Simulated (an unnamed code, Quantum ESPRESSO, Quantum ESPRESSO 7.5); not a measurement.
# 1T-SnSTe, 1 layer in a field-effect set-up

How rigid are the bands of 1T-SnSTe, 1 layer under field-effect doping?

Calculated with Quantum ESPRESSO 7.5; plane-wave DFT, PBE, GBRV ultrasoft pseudopotentials (geometry by the unnamed code with PAW datasets; geometry under PBE).

## Step 1: Set-up

The cell holds 3 atoms: 1 Te, 1 Sn and 1 S. Cell: a = 3.742 Å, b = 3.742 Å, c = 24.431 Å, α = 90.0°, β = 90.0°, γ = 120.0°. It derives from SnSTe. Vacuum lies along c.

This sheet is a model structure: its symmetry is held, and its stability is not tested here.

## Step 2: Geometry from the unnamed code

A relaxation in the unnamed code fixes the structure of this slab for the runs on it.

input.yaml

```yaml
crystal:
  lattice:
    - [3.7422765, 0.0, 0.0]
    - [-1.87113825, 3.240906517, 0.0]
    - [0.0, 0.0, 24.4305228475]
  atoms:
    - { symbol: Te, position: [0.6666666667, 0.3333333333, 0.45025643] }
    - { symbol: Sn, position: [0.0, 0.0, 0.513132516] }
    - { symbol: S, position: [0.3333333333, 0.6666666667, 0.54974357] }
kpoints:
  mp_grid: { grid: [12, 12, 1] }
hamiltonian:
  xc: pbe
scf:
  occupations: { method: fermi_dirac, width: 0.05 }
  convergence: { dr2_threshold: 1.0e-08 }
efield:
  axis: 3
  dipole_correction: true
  ramp_position: 0.97
  ramp_width: 0.04
relax:
  f_tol: 0.01
  cell: { fix: [c, alpha, beta] }
output:
  write_potential: true
  write_density: true
  volumetric_format: npy
```

Run with:

```console
dft run input.yaml --threads 4 --pin off --max-ram 8192MiB --backend cpu --events-out ev --progress --plain --runs-dir out
```

Numbers of over 12 decimals in the logs are rounded to 6 here.

The program printed:

```text
Warning: relax.cell: scf.convergence.dr2_threshold = 1e-8 eV is looser than the 3e-10 eV advised for a relaxation that steers and ends on the stress (1e-10 eV for each atom of the cell: 3). What an SCF threshold leaves in a stress goes as its square root, and in the free energy as the threshold itself, and one threshold admits the most on a small cell: [figures from the program's tests cut] Set scf.convergence.dr2_threshold to 3e-10 eV or tighter. The threshold is an SCF's pass mark: one that does not reach it within its budget of iterations ends unconverged, or closes short of it on a stop that the run arms, and scf.convergence.dr2_threshold's page says what that costs each kind of run
Engine: dft, aarch64-unknown-linux-gnu
Pseudopotentials: kind: paw
Pseudopotential: Te, paw, valence charge 16, recommended cutoff 420 eV (normal), Te.paw
Pseudopotential: Sn, paw, valence charge 14, recommended cutoff 420 eV (normal), Sn.paw
Pseudopotential: S, paw, valence charge 6, recommended cutoff 420 eV (normal), S.paw
Functional definition: PBE
  parameter kappa = 0.804
  parameter beta = 0.066725
  exchange = pbe_x(kappa = kappa, mu = beta*pi^2/3)
  correlation = pbe_c(beta = beta)
Crystal: 3 atoms, lattice volume = 296.302 Å³
Basis set: ecut = 420 eV, 5805 PW (Γ), exchange–correlation on 54×54×360 points (8 copies of the dense FFT grid, shifted against one another)
Bands: 22, of which v1, the nominal top of the filled ones, is band 18 counted from 1 (17 counted from 0)
Symmetry: 6 space group operations
Space group: P3m1 (ITA 156), of the structure as read, at distance tolerance 6.7e-5 Å
k-points: 19 of 144 (time reversal used)
Non-local potential: Te, projectors of the file, l = 0: 2, l = 1: 2, l = 2: 2, l = 3: 2
Non-local potential: Sn, projectors of the file, l = 0: 2, l = 1: 2, l = 2: 2, l = 3: 2
Non-local potential: S, projectors of the file, l = 0: 2, l = 1: 2, l = 2: 2
PAW form: soft (Blöchl's): semilocal exchange-correlation on the pseudo side does not see the compensation charge
PAW one-centre angular grid: Te, 590 points (default); XC on 64 Gauss nodes
PAW one-centre angular grid: Sn, 590 points (default); XC on 64 Gauss nodes
PAW one-centre angular grid: S, 110 points (default); XC on 64 Gauss nodes
Initial density: superposition of atomic densities (neutral atoms: chi_scale 0, normalization atom), corrected by the library's trained network
Initial wavefunctions: pseudopotential atomic-orbital guess
Functional: x = pbe(κ = 0.804, μ = 0.219515), c = pbe(β = 0.066725)
SCF iter   1: F=—  HF=-13903.937538 eV  |F-HF|=—  |Δ(HF+E_count)|=         —  Δρ=2.20e-3  dr2=3.48e-2  ethr=1.77e-3  p=0.023 e·Å  D=1.38e-2 V/Å  ΔV_dip=-0.34 eV  dr2_dipole=2.18e-3  V_vac-E_F(+/−)=4.80/5.14 eV  ⟨swp⟩=11.6  Hψ=3001  notcnv=0
efield: sawtooth ramp at fractional position 0.9700 (set: `efield.ramp_position`, or a place that a band, a saddle search or an elastic batch's reference lends), width 0.0400; the density the first Hamiltonian is built on has a dipole p = 0.023 e·Å; the dipole correction subtracts the counter field D = 1.38e-2 V/Å, which shifts the + side's vacuum level by -0.34 eV against the − side's; the planar-averaged density in the ramp window peaks in size at 2.7e-6 e/Å³
preconditioner: auto → none  [insulator: Δε(μ)=0.678 eV  Ē_g=10.085 eV  σ=0.050 eV  W_gap=1.00  n_scr=14 (ndim 8)  ℏωp=8.6 eV  f_vac=0.739  D(μ)=0.00/eV (n_scr^D=0)  ε∞_Penn≈1.7]
SCF iter   2: F=—  HF=-13903.958623 eV  |F-HF|=—  |Δ(HF+E_count)|=   2.11e-2  Δρ=2.30e-3  dr2=2.02e-1  ethr=9.66e-5  p=0.065 e·Å  D=3.96e-2 V/Å  ΔV_dip=-0.97 eV  dr2_dipole=4.37e-2  V_vac-E_F(+/−)=4.41/5.37 eV  ⟨swp⟩=4.3  Hψ=1093  notcnv=0
SCF iter   3: F=—  HF=-13903.932664 eV  |F-HF|=—  |Δ(HF+E_count)|=   2.60e-2  Δρ=9.50e-4  dr2=1.63e-2  ethr=9.66e-5  p=0.007 e·Å  D=4.41e-3 V/Å  ΔV_dip=-0.11 eV  dr2_dipole=2.33e-3  V_vac-E_F(+/−)=4.87/4.98 eV  ⟨swp⟩=5.1  Hψ=1155  notcnv=0
SCF iter   4: F=—  HF=-13903.930869 eV  |F-HF|=—  |Δ(HF+E_count)|=   1.80e-3  Δρ=3.49e-4  dr2=7.53e-4  ethr=4.52e-5  p=0.012 e·Å  D=7.27e-3 V/Å  ΔV_dip=-0.18 eV  dr2_dipole=6.35e-5  V_vac-E_F(+/−)=4.87/5.04 eV  ⟨swp⟩=2.3  Hψ=574  notcnv=0
SCF iter   5: F=—  HF=-13903.931120 eV  |F-HF|=—  |Δ(HF+E_count)|=   2.51e-4  Δρ=8.60e-5  dr2=4.25e-5  ethr=2.09e-6  p=0.011 e·Å  D=6.63e-3 V/Å  ΔV_dip=-0.16 eV  dr2_dipole=1.26e-9  V_vac-E_F(+/−)=4.87/5.04 eV  ⟨swp⟩=3.1  Hψ=683  notcnv=0
SCF iter   6: F=—  HF=-13903.931160 eV  |F-HF|=—  |Δ(HF+E_count)|=   4.02e-5  Δρ=3.06e-5  dr2=3.65e-6  ethr=1.18e-7  p=0.010 e·Å  D=6.32e-3 V/Å  ΔV_dip=-0.15 eV  dr2_dipole=1.46e-7  V_vac-E_F(+/−)=4.89/5.04 eV  ⟨swp⟩=3.1  Hψ=783  notcnv=0  defer=1
SCF iter   7: F=—  HF=-13903.931117 eV  |F-HF|=—  |Δ(HF+E_count)|=   4.32e-5  Δρ=8.32e-6  dr2=2.99e-7  ethr=1.01e-8  p=0.010 e·Å  D=6.25e-3 V/Å  ΔV_dip=-0.15 eV  dr2_dipole=8.70e-9  V_vac-E_F(+/−)=4.89/5.04 eV  ⟨swp⟩=2.4  Hψ=791  notcnv=0
SCF iter   8: F=—  HF=-13903.931117 eV  |F-HF|=—  |Δ(HF+E_count)|=   2.04e-7  Δρ=2.62e-6  dr2=3.35e-8  ethr=8.32e-10  p=0.010 e·Å  D=6.23e-3 V/Å  ΔV_dip=-0.15 eV  dr2_dipole=1.71e-9  V_vac-E_F(+/−)=4.89/5.04 eV  ⟨swp⟩=2.1  Hψ=658  notcnv=0
SCF iter   9: F=-13903.931117 eV  HF=-13903.931117 eV  |F-HF|=2.30e-9  |Δ(HF+E_count)|=   2.01e-8  Δρ=7.36e-7  dr2=1.40e-9  ethr=2.78e-11  p=0.010 e·Å  D=6.23e-3 V/Å  ΔV_dip=-0.15 eV  dr2_dipole=3.12e-11  V_vac-E_F(+/−)=4.89/5.04 eV  ⟨swp⟩=10.7  Hψ=3024  notcnv=0
SCF 1 converged in 9 iterations: F = -13903.931117 eV  dr2 = 1.40e-9
  greatest PAW one-centre occupation: 0.998 electrons in one spin orbital (limit 2), on the Te atom at site 0 (counted from 0), in its partial waves of l = 2
relax step   1: F+E_penalty+E_count = -13903.93111737 eV  Δ(F+E_penalty+E_count) = +0.000e0 eV  max|allowed force component| = 5.660e0 eV/Å  Δτ_max = 0.0000 Å  P = +8.206 GPa  Ω = 296.302 Å³  fix = [c, alpha, beta]  reactions: c +6.826 GPa  (9 SCF iters, accepted)
Crystal: 3 atoms, lattice volume = 303.976 Å³
Basis set: ecut = 420 eV, 5937 PW (Γ), exchange–correlation on 54×54×360 points (8 copies of the dense FFT grid, shifted against one another)
Initial density: handed on by an earlier stage of this run
Initial wavefunctions: those handed on with the density
iter 1 solved again at ethr=3.28e-4 eV; its pass at ethr=3.10e-3 eV (dr2=1.18e-1 eV) is discarded
SCF iter   1: F=—  HF=-13905.775543 eV  |F-HF|=—  |Δ(HF+E_count)|=         —  Δρ=5.13e-3  dr2=1.15e-1  ethr=3.28e-4  p=0.010 e·Å  D=6.23e-3 V/Å  ΔV_dip=-0.15 eV  dr2_dipole=1.68e-4  V_vac-E_F(+/−)=4.75/4.90 eV  ⟨swp⟩=1.9  Hψ=2997  notcnv=0
[...]
relax step   5: F+E_penalty+E_count = -13906.65654814 eV  Δ(F+E_penalty+E_count) = -3.012e-2 eV  max|allowed force component| = 1.476e-1 eV/Å  Δτ_max = 0.1039 Å  P = +0.390 GPa  Ω = 310.518 Å³  energy of the carried Pulay correction = -1.545e-3 eV  fix = [c, alpha, beta]  reactions: c +0.108 GPa  (8 SCF iters, accepted)
[...]
relax step   6: F+E_penalty+E_count = -13906.67161168 eV  Δ(F+E_penalty+E_count) = -1.506e-2 eV  max|allowed force component| = 6.806e-2 eV/Å  Δτ_max = 0.0210 Å  P = +0.069 GPa  Ω = 319.563 Å³  energy of the carried Pulay correction = -2.492e-3 eV  fix = [c, alpha, beta]  reactions: c +0.047 GPa  (6 SCF iters, accepted)
[...]
relax step   7: F+E_penalty+E_count = -13906.67202551 eV  Δ(F+E_penalty+E_count) = -4.138e-4 eV  max|allowed force component| = 2.710e-2 eV/Å  Δτ_max = 0.0047 Å  P = +0.022 GPa  Ω = 321.043 Å³  energy of the carried Pulay correction = -2.644e-3 eV  fix = [c, alpha, beta]  reactions: c +0.031 GPa  (6 SCF iters, accepted)
[...]
relax step   8: F+E_penalty+E_count = -13906.67205860 eV  Δ(F+E_penalty+E_count) = -3.309e-5 eV  max|allowed force component| = 4.508e-3 eV/Å  Δτ_max = 0.0023 Å  P = +0.002 GPa  Ω = 321.218 Å³  energy of the carried Pulay correction = -2.662e-3 eV  fix = [c, alpha, beta]  reactions: c +0.006 GPa  (5 SCF iters, accepted)
Initial wavefunctions: pseudopotential atomic-orbital guess (no wavefunctions were taken with the density)
iter 1 solved again at ethr=2.64e-6 eV; its pass at ethr=3.10e-3 eV (dr2=9.52e-4 eV) is discarded
SCF iter   1: F=—  HF=-13906.671121 eV  |F-HF|=—  |Δ(HF+E_count)|=         —  Δρ=1.28e-4  dr2=1.94e-6  ethr=2.64e-6  p=-0.051 e·Å  D=-2.88e-2 V/Å  ΔV_dip=0.70 eV  dr2_dipole=3.41e-9  V_vac-E_F(+/−)=5.57/4.87 eV  ⟨swp⟩=3.1  Hψ=3615  notcnv=0
efield: sawtooth ramp at fractional position 0.9700 (set: `efield.ramp_position`, or a place that a band, a saddle search or an elastic batch's reference lends), width 0.0400; the density the first Hamiltonian is built on has a dipole p = -0.051 e·Å; the dipole correction subtracts the counter field D = -2.88e-2 V/Å, which shifts the + side's vacuum level by +0.70 eV against the − side's; the planar-averaged density in the ramp window peaks in size at 2.3e-6 e/Å³
eigensolver tolerance schedule: the retry pair's looser diagonalisation over-reported the residual by 490.11 of it (diagonalisation noise at 0.72 of the residual, at the tolerance the schedule requests for it); recorded, not acted on — ethr = c·dr2/N_el stays at c = 1.0e-1
preconditioner: auto → LDOS  [insulator: Δε(μ)=0.174 eV  Ē_g=8.578 eV  σ=0.050 eV  W_gap=0.69  n_scr=32 (ndim 8)  ℏωp=8.3 eV  f_vac=0.709  D(μ)=1.04/eV (n_scr^D=4)  ε∞_Penn≈1.9  β→1.0]
SCF iter   2: F=—  HF=-13906.673575 eV  |F-HF|=—  |Δ(HF+E_count)|=   2.45e-3  Δρ=1.93e-5  dr2=8.46e-7  ethr=5.39e-9  p=-0.051 e·Å  D=-2.88e-2 V/Å  ΔV_dip=0.70 eV  dr2_dipole=5.09e-9  V_vac-E_F(+/−)=5.57/4.87 eV  ⟨swp⟩=3.0  Hψ=1024  notcnv=0
SCF iter   3: F=—  HF=-13906.673562 eV  |F-HF|=—  |Δ(HF+E_count)|=   1.36e-5  Δρ=5.88e-6  dr2=5.69e-8  ethr=2.35e-9  p=-0.051 e·Å  D=-2.88e-2 V/Å  ΔV_dip=0.70 eV  dr2_dipole=1.76e-13  V_vac-E_F(+/−)=5.57/4.87 eV  ⟨swp⟩=2.0  Hψ=762  notcnv=0
SCF iter   4: F=-13906.673575 eV  HF=-13906.673574 eV  |F-HF|=1.04e-6  |Δ(HF+E_count)|=   1.20e-5  Δρ=1.09e-6  dr2=2.30e-9  ethr=2.78e-11  p=-0.051 e·Å  D=-2.88e-2 V/Å  ΔV_dip=0.70 eV  dr2_dipole=1.52e-11  V_vac-E_F(+/−)=5.57/4.87 eV  ⟨swp⟩=13.5  Hψ=3218  notcnv=0
SCF 9 converged in 4 iterations: F = -13906.673575 eV  dr2 = 2.30e-9
relax step   9: F+E_penalty+E_count = -13906.67357475 eV  Δ(F+E_penalty+E_count) = -1.516e-3 eV  max|allowed force component| = 4.647e-3 eV/Å  Δτ_max = 0.0000 Å  P = -0.006 GPa  Ω = 321.218 Å³  fix = [c, alpha, beta]  reactions: c -0.003 GPa  stress off target by 7.67e-3 GPa on what of the cell is left free  SCF on the basis re-selected at this cell (its energy is not comparable with the rows above)  (4 SCF iters)
basis re-selected at this cell: Δ(F+E_penalty+E_count) = -1.516e-3 eV, ΔP = -0.008 GPa vs the last step (what re-selecting the basis moved, of the pressure what is left beyond the Pulay correction that the steps carried, after the strain that the cell walked since its last selection, with what the two solves' SCF thresholds leave and, on support functions, any second-order correction that the steps lacked; it is no m [...]
WARN: The input density's exchange-correlation potential varies sharply where the density is thin. Do not read a vacuum level from v_tot or v_xc, or from such a field of the output density. On a cell that repeats whose density bears no net charge and no dipole along the vacuum's axis use v_es (v_loc + v_h of the components); under efield.dipole_correction with no amplitude use v_es + v_field, which holds any external [...]
SCF converged after 4 iterations
Free energy (F): -13906.673575 eV
Harris-Foulkes:  -13906.673574 eV  (|F-HF|=1.04e-6)
Internal energy: -13906.664366 eV  (E = F + TS)
E sigma→0 (E₀):  -13906.668970 eV
Entropy (-TS):   -0.009209 eV (-3.070 meV/atom)
Fermi energy:    -1.768837 eV
Dipole field:    D = -0.028805 V/Å  (p = -0.051134 e·Å, saw-weighted, corrected)
Work function:   Φ+ = 5.5727 eV   Φ− = 4.8690 eV
Levels:          The Fermi level and band energies are counted from a zero that moves with the ramp; work functions are not
--- Per-component energies (eV) ---
  E_band       = -731.256165
  E_kinetic    = 472.182875
  E_local      = -26003.605569  (includes V_loc(G=0)·N_el)
  E_nonlocal   = -312.758140
  E_hartree    = 13071.951909
  E_xc         = -601.559639
  E_vxc        = -284.714686  (∫ρ·V_xc dr)
  E_paw        = -9402.790409  (= ΣΔE_a)
  E_vpaw       = -746.168944  (= ΣTr[D̂ρ^β])
  E_aug_tail   = -0.000193  (compensation charges beyond the density's cutoff)
  E_efield     = 0.000736  (sawtooth field / dipole correction)
  E_vefield    = -0.098121  (∫n·V_field dr)
  E_ewald      = 8869.914064
  E_smearing   = -0.009209  (= −TS)
  E_closure    = 0.000000  (closes the sum)
  Σ components = -13906.673575   (vs F -13906.673575, Δ=0.00e0)
--- Forces (eV/Å), atoms counted from 1 ---
  atom   1  Te     0.00000000     0.00000000    -0.00012594
  atom   2  Sn    -0.00000000     0.00000000     0.00464581
  atom   3  S      0.00000000     0.00000000    -0.00452416
  max |Σ_I F_I| component: 4.29e-6 eV/Å
--- Stress (GPa, compression-positive) ---
       -0.007672       0.000000       0.000000
        0.000000      -0.007672       0.000000
        0.000000       0.000000      -0.003086
  P = ⅓ Tr σ = -0.0061 GPa (-0.061 kbar)
--- Band table (eV; the first three rows and the last of 19) ---
  k-point 0: bands = [... 14 lower, -3.6356, -3.6356, -1.5517, -1.5517, -1.3154, 1.1553, 1.8738, 1.8738]
  k-point 1: bands = [... 14 lower, -3.7344, -3.6513, -2.1727, -1.6338, -0.9571, 1.4002, 1.8642, 2.0258]
  k-point 2: bands = [... 14 lower, -3.9836, -3.6065, -3.1536, -1.8346, -0.6506, 1.2220, 2.3715, 2.4469]
  k-point 18: bands = [... 14 lower, -5.7374, -5.6320, -3.5480, -3.1176, -1.1212, 2.0601, 2.6797, 3.2291]
--- Relaxed structure (8 steps of the walk, 8 accepted, 1 SCFs on fresh bases) ---
  F+E_penalty+E_count = -13906.67357475 eV   max|allowed force component| = 4.647e-3 eV/Å   (the final SCF, on the basis selected at the relaxed cell)
  cell:  # Å, volume = 321.2178 Å³
    - [3.896441, 0, 0]
    - [-1.948220, 3.374417, 0]
    - [0, 0, 24.4305228475]
  atoms:
    - { symbol: Te, position: [0.666667, 0.333333, 0.433313] }
    - { symbol: Sn, position: [-1.117947058757351e-18, 0, 0.510819] }
    - { symbol: S, position: [0.333333, 0.666667, 0.569001] }
```

Run time: 31 s. Hardware: 4 threads of Arm Neoverse V1, shared host; peak memory 0.65 GiB.

Relaxation path:

| step | energy less that of the first step (eV) | largest force component (eV/Å) | pressure (GPa) | volume (Å³) |
| --- | --- | --- | --- | --- |
| 1 | 0.0000 | 5.6601 | 8.21 | 296.30 |
| 2 | -1.8211 | 3.6461 | 3.88 | 303.98 |
| 3 | -2.5812 | 1.2196 | 1.68 | 305.40 |
| 4 | -2.6953 | 0.4573 | -0.12 | 309.02 |
| 5 | -2.7254 | 0.1476 | 0.39 | 310.52 |
| 6 | -2.7405 | 0.0681 | 0.07 | 319.56 |
| 7 | -2.7409 | 0.0271 | 0.02 | 321.04 |
| 8 | -2.7409 | 0.0045 | 0.00 | 321.22 |
| 9* | -2.7425 | 0.0046 | -0.01 | 321.22 |

Relaxation steps marked * repeat the geometry before them on a plane-wave basis chosen anew for their cell, so energy and pressure can jump there.

| cell as run | before | after | change |
| --- | --- | --- | --- |
| a (Å) | 3.742 | 3.896 | +4.1 % |
| b (Å) | 3.742 | 3.896 | +4.1 % |

The atoms that moved most (Å, along periodic axes as changes of fractional coordinates times the final cell, across vacuum about the mean position):

| atom | dx | dy | dz | length |
| --- | --- | --- | --- | --- |
| S3 | 0.000 | 0.000 | 0.470 | 0.470 |
| Te1 | 0.000 | 0.000 | -0.414 | 0.414 |
| Sn2 | 0.000 | 0.000 | -0.057 | 0.057 |

Final coordinates:

```xyz
3
Lattice="3.8964 0.0000 0.0000 -1.9482 3.3744 0.0000 0.0000 0.0000 24.4305" Properties=species:S:1:pos:R:3
Te    1.9482    1.1248   10.5861
Sn    0.0000    0.0000   12.4796
S     0.0000    2.2496   13.9010
```

Numbers from this step:

- free energy: -13906.6736 eV
- energy at zero smearing: -13906.6690 eV
- smearing term TS: 0.009209 eV
- Fermi energy: -1.769 eV
- symmetry operations: 6
- work function of the upper face: 5.573 eV
- work function of the lower face: 4.869 eV
- dipole along the normal: -0.05113 e·Å

(Continued in part 2 of 7.)

[Logs are printed without paths, hosts, clocks, repeated set-up lines and the standing remarks that a program may print on its own settings, such as how far it seeks lower states.]

[Hosts, paths, dates, database ids (printed as entryN), source tags and the programs' standing remarks are cut or masked in the printed files.]

[Maps of the electrostatic potential energy from the unnamed code leave out the sawtooth potential of an applied field or a dipole correction, so their vacuum need not be flat; planar profiles and work functions include it.]
